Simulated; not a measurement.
# Band gap of HfS2/HfS2 (1T bilayer) from density functionals to GW, part 2 of 2

What gap does each level of theory give for HfS2/HfS2 (1T bilayer), and in what time?

Density functionals, hybrids and G0W0, plane waves, PAW. Known limits of the many-body steps: finite bands, screening cutoff and k mesh; no spin-orbit coupling in G0W0.

So far. Step 3 (PBEsol+SOC on the 6×6×1 mesh): Over mesh and listed points the gap is 0.836 eV, from k = Γ to k = (0.500, 0.000, 0.000). The least direct gap found is 1.798 eV, at k = Γ. PBEsol+SOC against PBEsol: 0.836 − 0.900 = −0.064 eV, with the same mesh, set of files (read in its fully relativistic form for the spin-orbit run) and cutoff, and both edges at the same k points.

### 5. G0W0@PBEsol, 6×6×1 mesh, 652 empty bands, screening to 75 eV, PAW set soft_1 files

G0W0 replaces the xc potential by a self-energy built once from the orbitals of the start. Levels are corrected in the window of bands that the input names, at points of the mesh.

This step: G0W0 on PBEsol, plane waves, PAW; PAW set soft_1.

The input, input.yaml:

```yaml
crystal:
  lattice:
    - [3.5640158242, 0.0, 0.0]
    - [-1.7820079121, 3.0865282433, 0.0]
    - [0.0, 0.0, 40.2]
  atoms:
    - { symbol: Hf, position: [0.0, 0.0, 0.4303632353] }
    - { symbol: S, position: [0.3333333333, 0.6666666667, 0.4665628858] }
    - { symbol: S, position: [0.6666666667, 0.3333333333, 0.3941438441] }
    - { symbol: Hf, position: [0.0, 0.0, 0.5696367647] }
    - { symbol: S, position: [0.3333333333, 0.6666666667, 0.6058561559] }
    - { symbol: S, position: [0.6666666667, 0.3333333333, 0.5334371142] }
  periodic: [true, true, false]
kpoints:
  mp_grid: { grid: [6, 6, 1] }
hamiltonian:
  xc: pbesol
  pseudopotentials: { kind: paw, paw: { folder: soft_1 }, xc_functional: pbe }
scf:
  occupations: { method: fixed }
  convergence: { dr2_threshold: 1.0e-10 }
gw:
  n_empty_bands: 652
  ecut_chi: 75.0
  qp_bands: [v2, c2]
  qp_kpoints: band_edges
  screening: { model: contour_deformation }
```

Started as:

```console
$ dft run input.yaml --threads 8 --pin off --max-ram 17510MiB --backend cpu --events-out ev --progress --plain --runs-dir out
```

Numbers of over 12 decimals in the logs are rounded to 6 here.

Output:

```text
[...]
Crystal: 6 atoms, lattice volume = 442.218 Å³
Basis set: ecut = 420 eV, 8505 PW (Γ)
Bands: 46, of which v1, the nominal top of the filled ones, is band 38 counted from 1 (37 counted from 0)
Symmetry: 12 space group operations
[...]
k-points: 7 of 36
[...]
1    40     -4.4541   -10.5865    -4.2908   -15.5571  0.7364    -3.7579    -3.7744  root
[...]
3    37     -7.3001   -18.1505     2.2638   -15.4360  0.7148    -7.7584    -7.7507  root
     3    38     -7.2234   -18.7458     2.2779   -15.9939  0.7232    -7.7047    -7.6973  root
     3    39     -5.2955   -10.3783    -3.7338   -14.7027  0.7420    -4.6947    -4.7050  root
     3    40     -5.2115   -10.5368    -3.6919   -14.8225  0.7407    -4.6070    -4.6176  root
[key lines of the parts left out:]
SCF converged after 14 iterations
Free energy (F): -34746.598816 eV
Fermi energy:    -6.195290 eV
```

The job ended after 5.1 min (8 threads of Arm Neoverse V1, shared host; peak memory 8.6 GiB; 39 min of CPU time).

This step gave:

```yaml
bands_summed: 690
plane_waves_in_the_screening_matrix: 711
g0w0_gap_over_the_corrected_points: 1.886 eV
k_of_the_valence_top: 0, 0, 0
k_of_the_conduction_bottom: 0, -0.5, 0
starting_gap_on_the_mesh: 0.8998 eV
z_at_the_valence_top: 0.7323
z_at_the_conduction_bottom: 0.7420
least_direct_g0w0_gap_over_the_corrected_points: 2.953 eV
```

Over 4 of 7 irreducible mesh points the G0W0 gap is 1.886 eV, from k = Γ to k = (0.000, -0.500, 0.000). The PBEsol gap of this run on the mesh is 0.900 eV. The two states that bound the G0W0 gap lie that far apart at the start, so the correction of the gap is 1.886 − 0.900 = +0.986 eV.

### 6. Gap and time by level

Each gap is the least one over the points named; times are wall times on shared hosts, not benchmarks. A G0W0 time includes the run's own self-consistent start. Runs with listed points see these and the mesh alone, so an edge that moves elsewhere is missed. Rows marked * are further runs, not shown as steps, whose inputs differ from the G0W0 step on the same start in the columns given; solver thresholds can differ too. Symmetry makes (0.500, 0.000, 0.000) and (0.000, -0.500, 0.000) one point.

| level | mesh | files, cutoff | bands summed, screening | points | gap (eV) | valence top | conduction bottom | least direct gap (eV) | time |
| --- | --- | --- | --- | --- | --- | --- | --- | --- | --- |
| PBEsol | 6×6×1 | soft_1 PAW, 420 eV | - | mesh and path | 0.900 | Γ | (0.500, 0.000, 0.000) | 1.878 | 4.7 s |
| PBEsol+SOC | 6×6×1 | soft_1 PAW, 420 eV | - | mesh and listed points | 0.836 | Γ | (0.500, 0.000, 0.000) | 1.798 | 26 s |
| HSE06 | 6×6×1 | soft_1 PAW, 420 eV | - | mesh and listed points | 1.807 | Γ | (0.500, 0.000, 0.000) | 2.880 | 91 s |
| G0W0@PBEsol* | 6×6×1 | soft_1 PAW, 420 eV | 301, 41 eV | 4 of 7 irreducible mesh points | 1.805 | Γ | (0.000, -0.500, 0.000) | 2.912 | 65 s |
| G0W0@PBEsol | 6×6×1 | soft_1 PAW, 420 eV | 690, 75 eV | 4 of 7 irreducible mesh points | 1.886 | Γ | (0.000, -0.500, 0.000) | 2.953 | 5.1 min |

### 7. Results

```
PBEsol, over mesh and path                                          : 0.900 eV
PBEsol+SOC, over mesh and listed points                             : 0.836 eV
HSE06, over mesh and listed points                                  : 1.807 eV
G0W0@PBEsol (690 bands, 6×6×1), over 4 of 7 irreducible mesh points : 1.886 eV
known limits                                                        : finite bands, screening cutoff and k mesh; no spin-orbit coupling in G0W0
```

**Reading.** The rows run from 0.836 eV (PBEsol+SOC) to 1.886 eV (G0W0@PBEsol (690 bands, 6×6×1)). They differ in bands and screening cutoff of G0W0 and the points over which the gap was sought as well as in level, so only pairs that share these are like for like. PBEsol+SOC against PBEsol: 0.836 − 0.900 = −0.064 eV, with the same mesh, set of files (read in its fully relativistic form for the spin-orbit run) and cutoff, and both edges at the same k points. The spin-orbit run sees mesh and listed points alone, so its gap is an upper bound: the coupling can move an edge off these points, and the change over the zone, its sign included where it is small, is not known. HSE06 against PBEsol: 1.807 − 0.900 = +0.907 eV, with the same mesh, files and cutoff, and both edges at the same k points. G0W0@PBEsol (690 bands, 6×6×1) moves the gap of its own start on the mesh by 1.886 − 0.900 = +0.986 eV, between the same two levels. Both edges that PBEsol shows over mesh and path lie at k points where levels were corrected. Levels at other points were not corrected, so a lower G0W0 gap elsewhere in the zone is not ruled out. What spin-orbit coupling does to the G0W0 levels was not computed, so no sum with the G0W0 gap is formed. For G0W0@PBEsol: from 301 bands and 41 eV to 690 bands and 75 eV the gap moves by 1.886 − 1.805 = +0.081 eV; bands and screening cutoff rise together, so their parts are not told apart. Two runs can't test a law of convergence, so the limit is not known. The G0W0 runs are scalar-relativistic. No pair of G0W0 runs that differ in the mesh alone is shown (6×6×1 is a supercell whose nearest images lie 21 Å apart), so the error from the mesh is not known here. G0W0 is shown with one set of atomic data (soft_1 PAW), so the error from the files is not known here.

[Paths, hosts, dates, memory and timing lines, banners, echoed tables and standing remarks are left out of the program output.]

[Logs are printed without paths, hosts, clocks, repeated set-up lines and the standing remarks that a program may print on its own settings, such as how far it seeks lower states.]

[Runs of the session that timed out or met a known fault of the program may be left out.]

[Cells called generated may have been cut or substituted from an entry of the Crystallography Open Database or the Materials Project.]

[Hosts, paths, dates, database ids (printed as entryN), source tags and the programs' standing remarks are cut or masked in the printed files.]
